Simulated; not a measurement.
# Li3As (model cell, started as anti-ReO3 type): phonon inputs changed, part 2 of 2

Wanted: the effect of changed and faulty phonon settings on Li3As (model cell, started as anti-ReO3 type).

DFT PBEsol, scalar-relativistic, plane waves, PAW; PAW set soft_1.

So far, highest frequency on the path or at a solved wavevector (cm⁻¹): step 3 (response at finite wavevector) 527.

The structure was built from a prototype and need not be the compound's stable phase.

## (4) Test: the unrelaxed cell

The change under test: the unrelaxed cell. Away from rest the second derivatives are not those of a minimum. Against the base run the input also has its own field response in place of the typed tensors and a cap on SCF iterations.

The input, input.yaml:

```yaml
crystal:
  lattice:
    - [5.058, 0.0, 0.0]
    - [0.0, 5.058, 0.0]
    - [0.0, 0.0, 5.058]
  atoms:
    - { symbol: As, position: [0.0, 0.0, 0.0] }
    - { symbol: Li, position: [0.5, 0.0, 0.0] }
    - { symbol: Li, position: [0.0, 0.5, 0.0] }
    - { symbol: Li, position: [0.0, 0.0, 0.5] }
kpoints:
  mp_grid: { grid: [8, 8, 8] }
hamiltonian:
  xc: pbesol
  pseudopotentials: { kind: paw, paw: { folder: soft_1 }, xc_functional: pbe }
scf:
  occupations: { method: fixed }
  max_iter: 90
output:
  eigenvalues: true
phonons:
  method: dfpt
  dielectric: true
  rigid_motions: translations
  qmesh: [2, 2, 2]
  temperatures: { t_max: 1000, t_step: 50 }
  qpath:
    path:
      - [[0.0, 0.0, 0.0], [0.0, 0.5, 0.0], [0.5, 0.5, 0.0], [0.0, 0.0, 0.0], [0.5, 0.5, 0.5], [0.0, 0.5, 0.0]]
      - [[0.5, 0.5, 0.5], [0.5, 0.5, 0.0]]
    npoints: 10
```

Command:

```bash
dft run input.yaml --threads 4 --pin off --max-ram 10240MiB --backend cpu --events-out ev --progress --plain --runs-dir out
```

Numbers of over 12 decimals in the logs are rounded to 6 here.

Output:

```text
[...]
Crystal: 4 atoms, lattice volume = 129.401 Å³
Basis set: ecut = 420 eV, 2517 PW (Γ), exchange–correlation on 72×72×72 points (8 copies of the dense FFT grid, shifted against one another)
Bands: 16, of which v1, the nominal top of the filled ones, is band 12 counted from 1 (11 counted from 0)
Symmetry: 48 space group operations
k-points: 170 of 512 (irreducible under 2 space group operations, time reversal used)
[...]
SCF iter   1: F=—  HF=-5424.338704 eV  |F-HF|=—  |Δ(HF+E_count)|=         —  Δρ=2.49e-2  dr2=2.02e0  ethr=3.10e-3  ⟨swp⟩=4.1  Hψ=11411  notcnv=0  defer=146
[...]
SCF iter  10: F=-5423.743421 eV  HF=-5423.743421 eV  |F-HF|=1.56e-10  |Δ(HF+E_count)|=   1.01e-8  Δρ=1.34e-7  dr2=2.82e-11  ethr=1.00e-12  ⟨swp⟩=10.3  Hψ=18498  notcnv=0
SCF 1 converged in 10 iterations: F = -5423.743421 eV  dr2 = 2.82e-11
[...]
Bands: 13, of which v1, the nominal top of the filled ones, is band 12 counted from 1 (11 counted from 0)
k-points: 20 of 512
[...]
Eigensolver: Dense (20 Hₖ)
SCF iter   1: F=—  HF=-5423.741308 eV  |F-HF|=—  |Δ(HF+E_count)|=         —  Δρ=3.52e-5  dr2=6.26e-7  ethr=1.00e-1
[...]
SCF iter   3: F=-5423.741309 eV  HF=-5423.741309 eV  |F-HF|=8.88e-9  |Δ(HF+E_count)|=   2.50e-7  Δρ=6.09e-6  dr2=3.21e-8  ethr=1.26e-9
SCF 1 converged in 3 iterations: F = -5423.741309 eV  dr2 = 3.21e-8
[...]
SCF converged after 10 iterations
Free energy (F): -5423.743421 eV
[...]
Internal energy: -5423.743421 eV  (E = F + TS)
E sigma→0 (E₀):  -5423.743421 eV
Fermi energy:    -0.441955 eV
[...]
--- Band table (eV; the first three rows and the last of 170) ---
  k-point 0: bands = [... 8 lower, -8.7277, -0.8296, -0.8296, -0.8296, 0.8867, 4.6882, 4.6882, 6.3050]
  k-point 1: bands = [... 8 lower, -8.7276, -0.9840, -0.8022, -0.8022, 1.1401, 4.5903, 4.7394, 6.0140]
  k-point 2: bands = [... 8 lower, -8.7273, -1.2600, -0.7332, -0.7332, 1.6896, 4.2941, 4.8884, 5.3709]
  k-point 169: bands = [... 8 lower, -8.7486, -0.6807, -0.6807, -0.6807, 2.1771, 2.1771, 2.1771, 4.4901]
[...]
ASR residual: 5.271e-5 → 0.000e0 eV/Å²; symmetrization residual: 4.373e-7 eV/Å²
  ASR residual per site (eV/Å²): 8.98e-6 5.27e-5 5.27e-5 5.27e-5
[...]
ε∞ (high-frequency dielectric tensor):
        4.023393     0.000000     0.000000
        0.000000     4.023393     0.000000
        0.000000     0.000000     4.023393
  ε⁰ (static dielectric tensor: ions relaxed, cell fixed):
        5.018081    -0.000000     0.000000
       -0.000000     5.018081    -0.000000
        0.000000    -0.000000     5.018081
  ε⁰ − ε∞ (ionic part):
        0.994687    -0.000000     0.000000
       -0.000000     0.994687    -0.000000
        0.000000    -0.000000     0.994687
[...]
Born effective charges Z* (e; rows j = field, columns β = displacement):
    site 0:
        -1.82564   -0.00000    0.00000
         0.00000   -1.82564    0.00000
        -0.00000    0.00000   -1.82564
    site 1:
         1.36498    0.00000    0.00000
        -0.00000    0.23033    0.00000
         0.00000    0.00000    0.23033
    site 2:
         0.23033    0.00000    0.00000
        -0.00000    1.36498    0.00000
         0.00000    0.00000    0.23033
    site 3:
         0.23033   -0.00000    0.00000
         0.00000    0.23033    0.00000
         0.00000    0.00000    1.36498
  Z* charge neutrality: 1.950e-5 e pre-enforcement
  solved inside a basis spanned on kpoints, on 8×8×8 k-points, its susceptibility summed on 12×12×12: ε∞ is read to err by 9.8e-3, Z* by 1.6e-2 e (field_mesh: kpoints solves on kpoints); Z* is corrected for what the basis lacks
  optical modes at Γ without the LO–TO term, one row a degenerate level:
      ω (cm⁻¹)  modes    IR ((D/Å)²/amu)
        155.33      3             0.0000
        170.82      3             1.7746
        417.37      3            20.9437
  optical modes at Γ + LO–TO along q̂ = [1.0000, 0.0000, 0.0000]:
      ω (cm⁻¹)  modes    IR ((D/Å)²/amu)
        155.33      3             0.0000
        170.82      2             1.1831
        176.63      1             0.4098
        417.37      2            13.9625
        450.78      1             7.1630
  optical modes at Γ + LO–TO along q̂ = [0.0000, 1.0000, 0.0000]:
      ω (cm⁻¹)  modes    IR ((D/Å)²/amu)
        155.33      3             0.0000
        170.82      2             1.1831
        176.63      1             0.4098
        417.37      2            13.9625
        450.78      1             7.1630
  optical modes at Γ + LO–TO along q̂ = [0.0000, 0.0000, 1.0000]:
      ω (cm⁻¹)  modes    IR ((D/Å)²/amu)
        155.33      3             0.0000
        170.82      2             1.1831
        176.63      1             0.4098
        417.37      2            13.9625
        450.78      1             7.1630
--- Phonons (arbitrary-q DFPT): 4 irreducible q on the 2×2×2 mesh ---
[...]
interpolated dispersion: 63 rows × 12 modes
[...]
```

Elapsed: 92 s, on 4 threads of Intel Xeon Platinum 8488C (Sapphire Rapids), shared host; peak memory 1.8 GiB; 5.8 min of CPU time.

The run finished. A setting was moved off its sound value on purpose, so it serves as a test and not as the result.

The fault put into the input: phonons at the unrelaxed input cell.

## (5) Test: Gaussian smearing 0.3 eV

The change under test: Gaussian smearing 0.3 eV. Smearing changes how the states near the Fermi level or the gap screen a displacement. Against the base run the input also has no typed dielectric and Born tensors.

input.yaml, the sections that differ from step 4:

```yaml
crystal:
  lattice:
    - [4.8761888515, 0.0, 0.0]
    - [0.0, 4.8761888515, 0.0]
    - [0.0, 0.0, 4.8761888515]
  atoms:
    - { symbol: As, position: [0.0, 0.0, 0.0] }
    - { symbol: Li, position: [0.5, 0.0, 0.0] }
    - { symbol: Li, position: [0.0, 0.5, 0.0] }
    - { symbol: Li, position: [0.0, 0.0, 0.5] }
scf:
  occupations: { method: gaussian, width: 0.3 }
phonons:
  method: dfpt
  qmesh: [2, 2, 2]
  temperatures: { t_max: 1000, t_step: 50 }
  qpath:
    path:
      - [[0.0, 0.0, 0.0], [0.0, 0.5, 0.0], [0.5, 0.5, 0.0], [0.0, 0.0, 0.0], [0.5, 0.5, 0.5], [0.0, 0.5, 0.0]]
      - [[0.5, 0.5, 0.5], [0.5, 0.5, 0.0]]
    npoints: 10
# kpoints, hamiltonian, output: as in step 4
```

Output:

```text
[...]
Crystal: 4 atoms, lattice volume = 115.942 Å³
Basis set: ecut = 420 eV, 2301 PW (Γ), exchange–correlation on 72×72×72 points (8 copies of the dense FFT grid, shifted against one another)
Bands: 16, of which v1, the nominal top of the filled ones, is band 12 counted from 1 (11 counted from 0)
Symmetry: 48 space group operations
k-points: 35 of 512
[...]
SCF iter   1: F=—  HF=-5424.490974 eV  |F-HF|=—  |Δ(HF+E_count)|=         —  Δρ=2.75e-2  dr2=2.18e0  ethr=3.10e-3  ⟨swp⟩=5.2  Hψ=2527  notcnv=0
[...]
SCF iter  11: F=-5423.819015 eV  HF=-5423.819015 eV  |F-HF|=2.73e-12  |Δ(HF+E_count)|=  1.15e-10  Δρ=2.02e-8  dr2=8.53e-13  ethr=1.00e-12  ⟨swp⟩=5.2  Hψ=2200  notcnv=0
the search or the solves at the SCF's close seem to have found levels that the self-consistency loop had missed (the run counts 2). By its estimate they hold under 1e-12 electrons; where the run keeps them, the occupations were computed again with them
SCF 1 converged in 11 iterations: F = -5423.819015 eV  dr2 = 8.53e-13
[...]
iter 1 solved again at ethr=8.79e-8 eV; its pass at ethr=3.10e-3 eV (dr2=2.11e-5 eV) is discarded
SCF iter   1: F=—  HF=-5423.819014 eV  |F-HF|=—  |Δ(HF+E_count)|=         —  Δρ=2.59e-7  dr2=1.35e-10  ethr=8.79e-8  ⟨swp⟩=3.0  Hψ=4155  notcnv=0
eigensolver tolerance schedule: the retry pair's looser diagonalisation over-reported the residual by 156221.44 of it (diagonalisation noise at an unbounded share of the residual, at the tolerance the schedule requests for it); recorded, not acted on — ethr = c·dr2/N_el stays at c = 1.0e-1
[...]
SCF iter   2: F=—  HF=-5423.819015 eV  |F-HF|=—  |Δ(HF+E_count)|=   5.95e-7  Δρ=1.86e-7  dr2=8.75e-11  ethr=1.00e-12  ⟨swp⟩=3.0  Hψ=1094  notcnv=0
[...]
SCF iter   5: F=-5423.819015 eV  HF=-5423.819015 eV  |F-HF|=0.00e0  |Δ(HF+E_count)|=  9.09e-13  Δρ=2.50e-8  dr2=1.27e-12  ethr=1.00e-12  ⟨swp⟩=2.6  Hψ=883  notcnv=0
SCF 2 converged in 5 iterations: F = -5423.819015 eV  dr2 = 1.27e-12
k-points: 75 of 512 (irreducible under 8 space group operations, time reversal used)
[...]
SCF iter   3: F=-5423.819014 eV  HF=-5423.819014 eV  |F-HF|=9.09e-12  |Δ(HF+E_count)|=  7.28e-12  Δρ=1.07e-7  dr2=2.06e-11  ethr=1.00e-12  ⟨swp⟩=1.0  Hψ=2700  notcnv=0
SCF 3 converged in 3 iterations: F = -5423.819014 eV  dr2 = 2.06e-11
[...]
Bands: 13, of which v1, the nominal top of the filled ones, is band 12 counted from 1 (11 counted from 0)
k-points: 20 of 512
[...]
Eigensolver: Dense (20 Hₖ)
SCF iter   1: F=—  HF=-5423.816972 eV  |F-HF|=—  |Δ(HF+E_count)|=         —  Δρ=3.92e-5  dr2=6.54e-7  ethr=1.00e-1
[...]
SCF iter   3: F=-5423.816973 eV  HF=-5423.816973 eV  |F-HF|=9.29e-9  |Δ(HF+E_count)|=   2.56e-7  Δρ=6.81e-6  dr2=3.00e-8  ethr=1.34e-9
SCF 1 converged in 3 iterations: F = -5423.816973 eV  dr2 = 3.00e-8
[...]
SCF converged after 11 iterations
Free energy (F): -5423.819015 eV
[...]
Internal energy: -5423.819007 eV  (E = F + TS)
E sigma→0 (E₀):  -5423.819011 eV
Entropy (-TS):   -0.000008 eV (-0.002 meV/atom)
Fermi energy:    0.710645 eV
[...]
--- Band table (eV; the first three rows and the last of 35) ---
  k-point 0: bands = [... 8 lower, -8.4725, -0.5699, -0.5699, -0.5699, 1.3544, 5.3971, 5.3971, 7.0848]
  k-point 1: bands = [... 8 lower, -8.4728, -0.7329, -0.5387, -0.5387, 1.6292, 5.2768, 5.4434, 6.7311]
  k-point 2: bands = [... 8 lower, -8.4735, -1.0262, -0.4599, -0.4599, 2.2307, 4.9478, 5.5753, 5.9929]
  k-point 34: bands = [... 8 lower, -8.5123, -0.3277, -0.3277, -0.3277, 2.5354, 2.5354, 2.5354, 4.9763]
[...]
ASR residual: 2.591e-5 → 0.000e0 eV/Å²; symmetrization residual: 3.041e-7 eV/Å²
  ASR residual per site (eV/Å²): 2.59e-5 6.57e-6 6.57e-6 6.57e-6
[...]
Unit cell's response to a homogeneous field: 3 representative field directions (Σ response iterations 15)
  ε∞ (high-frequency dielectric tensor):
        4.069017     0.000000     0.000000
        0.000000     4.069017     0.000000
        0.000000     0.000000     4.069017
  ε⁰ (static dielectric tensor): not given — the deck does not say what the cell's rigid motions are, and on a molecule in a box or a wire the rigid rotations would enter the sum over the modes at Γ. For a crystal or a slab, whose only rigid motions are the translations, set phonons.rigid_motions: translations.
  Born effective charges Z* (e; rows j = field, columns β = displacement):
    site 0:
        -1.80906   -0.00000    0.00000
         0.00000   -1.80906    0.00000
        -0.00000    0.00000   -1.80906
    site 1:
         1.29246    0.00000   -0.00000
        -0.00000    0.25830    0.00000
         0.00000    0.00000    0.25830
    site 2:
         0.25830    0.00000   -0.00000
        -0.00000    1.29246    0.00000
        -0.00000    0.00000    0.25830
    site 3:
         0.25830   -0.00000   -0.00000
         0.00000    0.25830    0.00000
        -0.00000    0.00000    1.29246
  Z* charge neutrality: 1.371e-4 e pre-enforcement
  solved inside a basis spanned on the 8×8×8 k-mesh, on 8×8×8 k-points, its susceptibility summed on 12×12×12: ε∞ is read to err by 9.8e-3, Z* by 1.6e-2 e; Z* is corrected for what the basis lacks
  optical modes at Γ without the LO–TO term, one row a degenerate level:
      ω (cm⁻¹)  modes    IR ((D/Å)²/amu)
        140.30      3             0.0000
        159.67      3             2.1205
        498.87      3            18.8929
  optical modes at Γ + LO–TO along q̂ = [1.0000, 0.0000, 0.0000]:
      ω (cm⁻¹)  modes    IR ((D/Å)²/amu)
        140.30      3             0.0000
        159.67      2             1.4137
        168.30      1             0.5536
        498.87      2            12.5952
        526.98      1             6.4508
  optical modes at Γ + LO–TO along q̂ = [0.0000, 1.0000, 0.0000]:
      ω (cm⁻¹)  modes    IR ((D/Å)²/amu)
        140.30      3             0.0000
        159.67      2             1.4137
        168.30      1             0.5536
        498.87      2            12.5952
        526.98      1             6.4508
  optical modes at Γ + LO–TO along q̂ = [0.0000, 0.0000, 1.0000]:
      ω (cm⁻¹)  modes    IR ((D/Å)²/amu)
        140.30      3             0.0000
        159.67      2             1.4137
        168.30      1             0.5536
        498.87      2            12.5952
        526.98      1             6.4508
--- Phonons (arbitrary-q DFPT): 4 irreducible q on the 2×2×2 mesh ---
[...]
interpolated dispersion: 63 rows × 12 modes
[...]
```

It took 88 s on 4 threads; peak memory 1.1 GiB.

This step gave:

```
sum-rule residual before enforcement     : 2.59e-5 eV/Å²
miss of the charge sum rule              : 1.37e-4 e
estimated error of the dielectric tensor : 0.009793
estimated error of the Born charges      : 0.01591 e
mean frequency                           : 228.1 cm⁻¹
```

Frequencies (cm⁻¹) solved at each irreducible wavevector; negative means imaginary. Frequencies by wavevector, by row:

| q in reciprocal lattice units | star | mode 1 | mode 2 | mode 3 | mode 4 | mode 10 | mode 11 | mode 12 |
| --- | --- | --- | --- | --- | --- | --- | --- | --- |
| 0 0 0 | 1 | 0 | 0 | 0 | 140.3 | 498.9 | 498.9 | 498.9 |
| 0 0 -0.5 | 3 | 27.2 | 27.2 | 121.7 | 150 | 498.7 | 498.7 | 507.8 |
| 0 -0.5 -0.5 | 3 | 42 | 48.8 | 130.8 | 130.8 | 474.4 | 498.5 | 511.2 |
| -0.5 -0.5 -0.5 | 1 | 44.9 | 44.9 | 44.9 | 153.9 | 474.1 | 474.1 | 514.9 |

Without the LO-TO term. Patterns of degenerate modes are one choice out of their space. The modes at Γ (shares of kinetic energy by element, %):

| mode | frequency (cm⁻¹) | symmetry | As % | Li % |
| --- | --- | --- | --- | --- |
| 1 | 0.0 | acoustic | 78 | 22 |
| 2 | 0.0 | acoustic | 78 | 22 |
| 3 | 0.0 | acoustic | 78 | 22 |
| 4 | 140.3 | T2u | 0 | 100 |
| 5 | 140.3 | T2u | 0 | 100 |
| 6 | 140.3 | T2u | 0 | 100 |
| 7 | 159.7 | T1u | 14 | 86 |
| 8 | 159.7 | T1u | 14 | 86 |
| 9 | 159.7 | T1u | 14 | 86 |
| 10 | 498.9 | T1u | 7 | 93 |
| 11 | 498.9 | T1u | 7 | 93 |
| 12 | 498.9 | T1u | 7 | 93 |

With Gaussian smearing 0.3 eV the modes on the same q mesh, paired by rank, move by less than 0.1 cm⁻¹.

## (6) Test: listed wavevectors

The change under test: listed wavevectors. Wavevectors can be solved one by one, with no interpolation. Against the base run the input also has no typed dielectric and Born tensors.

input.yaml, the sections that differ from step 5:

```yaml
scf:
  occupations: { method: fixed }
phonons:
  method: dfpt
  qpoints: [[0.5, 0, 0], [0.5, 0.5, 0], [0.25, 0, 0]]
# crystal, kpoints, hamiltonian, output: as in step 5
```

Output:

```text
[...]
Crystal: 4 atoms, lattice volume = 115.942 Å³
Basis set: ecut = 420 eV, 2301 PW (Γ), exchange–correlation on 72×72×72 points (8 copies of the dense FFT grid, shifted against one another)
Bands: 16, of which v1, the nominal top of the filled ones, is band 12 counted from 1 (11 counted from 0)
Symmetry: 48 space group operations
k-points: 35 of 512
[...]
SCF iter   1: F=—  HF=-5424.491797 eV  |F-HF|=—  |Δ(HF+E_count)|=         —  Δρ=2.75e-2  dr2=2.18e0  ethr=3.10e-3  ⟨swp⟩=4.0  Hψ=2343  notcnv=0  defer=32
[...]
SCF iter  11: F=-5423.819014 eV  HF=-5423.819014 eV  |F-HF|=5.46e-12  |Δ(HF+E_count)|=  1.09e-10  Δρ=2.05e-8  dr2=8.80e-13  ethr=1.00e-12  ⟨swp⟩=7.5  Hψ=2954  notcnv=0
SCF 1 converged in 11 iterations: F = -5423.819014 eV  dr2 = 8.80e-13
[...]
SCF converged after 11 iterations
Free energy (F): -5423.819014 eV
[...]
Internal energy: -5423.819014 eV  (E = F + TS)
E sigma→0 (E₀):  -5423.819014 eV
Fermi energy:    -0.125333 eV
[...]
--- Band table (eV; the first three rows and the last of 35) ---
  k-point 0: bands = [... 8 lower, -8.4724, -0.5699, -0.5699, -0.5699, 1.3544, 5.3971, 5.3971, 7.0848]
  k-point 1: bands = [... 8 lower, -8.4728, -0.7329, -0.5387, -0.5387, 1.6292, 5.2769, 5.4435, 6.7311]
  k-point 2: bands = [... 8 lower, -8.4735, -1.0262, -0.4599, -0.4599, 2.2307, 4.9478, 5.5753, 5.9929]
  k-point 34: bands = [... 8 lower, -8.5123, -0.3277, -0.3277, -0.3277, 2.5354, 2.5354, 2.5354, 4.9763]
[...]
ASR residual: 2.572e-5 → 0.000e0 eV/Å²; symmetrization residual: 3.757e-7 eV/Å²
  ASR residual per site (eV/Å²): 2.57e-5 6.56e-6 6.56e-6 6.56e-6
[...]
non-analytic LO–TO correction: not included (Born effective charges unavailable; polar crystals: no LO–TO splitting at Γ)
--- Phonons (arbitrary-q DFPT): 3 explicit q-points ---
  q = [0.5, 0, 0] (7 solved perturbations in 775 linear systems a pass and spin channel, the states on 125 of 512 k-point pairs; hermiticity 1.10e-7, symmetrization 6.17e-13): 27.25 27.25 121.70 150.04 150.06 150.06 170.35 170.35 181.99 498.70 498.70 507.79
[...]
```

Run time: 2.1 min. Hardware: 4 threads; peak memory 1.2 GiB.

This step gave:

```yaml
sum_rule_residual_before_enforcement: 2.57e-5 eV/Å²
```

Frequencies (cm⁻¹) solved at each listed wavevector; negative means imaginary. Points related by symmetry give equal rows. Frequencies by wavevector, by row:

| q in reciprocal lattice units | mode 1 | mode 2 | mode 3 | mode 4 | mode 10 | mode 11 | mode 12 |
| --- | --- | --- | --- | --- | --- | --- | --- |
| 0.5 0 0 | 27.2 | 27.2 | 121.7 | 150 | 498.7 | 498.7 | 507.8 |
| 0.5 0.5 0 | 42 | 48.8 | 130.8 | 130.8 | 474.4 | 498.5 | 511.2 |
| 0.25 0 0 | 20 | 20 | 94 | 145.5 | 498.8 | 498.8 | 518.4 |

Without the LO-TO term. Patterns of degenerate modes are one choice out of their space. The modes at Γ (shares of kinetic energy by element, %):

| mode | frequency (cm⁻¹) | symmetry | As % | Li % |
| --- | --- | --- | --- | --- |
| 1 | 0.0 | acoustic | 78 | 22 |
| 2 | 0.0 | acoustic | 78 | 22 |
| 3 | 0.0 | acoustic | 78 | 22 |
| 4 | 140.3 | T2u | 0 | 100 |
| 5 | 140.3 | T2u | 0 | 100 |
| 6 | 140.3 | T2u | 0 | 100 |
| 7 | 159.7 | T1u | 14 | 86 |
| 8 | 159.7 | T1u | 14 | 86 |
| 9 | 159.7 | T1u | 14 | 86 |
| 10 | 498.9 | T1u | 7 | 93 |
| 11 | 498.9 | T1u | 7 | 93 |
| 12 | 498.9 | T1u | 7 | 93 |

Solved one by one, the lowest modes are 27.2 cm⁻¹ at q = (0.5, 0, 0), 42.0 cm⁻¹ at q = (0.5, 0.5, 0) and 20.0 cm⁻¹ at q = (0.25, 0, 0).

## (7) Outcome

- highest optical mode at the zone centre (no LO-TO term), base: 499 cm⁻¹
- lowest optical zone-centre mode, base: 140 cm⁻¹
- highest optical mode at the zone centre (no LO-TO term), Gaussian smearing 0.3 eV: 499 cm⁻¹
- lowest optical zone-centre mode, Gaussian smearing 0.3 eV: 140 cm⁻¹
- highest optical mode at the zone centre (no LO-TO term), listed wavevectors: 499 cm⁻¹
- lowest optical zone-centre mode, listed wavevectors: 140 cm⁻¹

**Reading.** Of the tests that ran, the largest move (83.9 cm⁻¹) comes with the unrelaxed cell. With the unrelaxed cell the modes on the same q mesh, paired by rank, move by up to 83.9 cm⁻¹, and the result is not to be trusted. With Gaussian smearing 0.3 eV the modes on the same q mesh, paired by rank, move by less than 0.1 cm⁻¹. Solved one by one, the lowest modes are 27.2 cm⁻¹ at q = (0.5, 0, 0), 42.0 cm⁻¹ at q = (0.5, 0.5, 0) and 20.0 cm⁻¹ at q = (0.25, 0, 0). The PAW files were made for PBE and serve the other functionals too. The starting cell was built on a prototype and not taken from a measurement, so the phase need not exist. These are harmonic frequencies at zero temperature: anharmonic shifts, linewidths and thermal expansion are left out.

[Logs are printed without paths, hosts, clocks, repeated set-up lines and the standing remarks that a program may print on its own settings, such as how far it seeks lower states.]

[Hosts, paths, dates, database ids (printed as entryN), source tags and the programs' standing remarks are cut or masked in the printed files.]
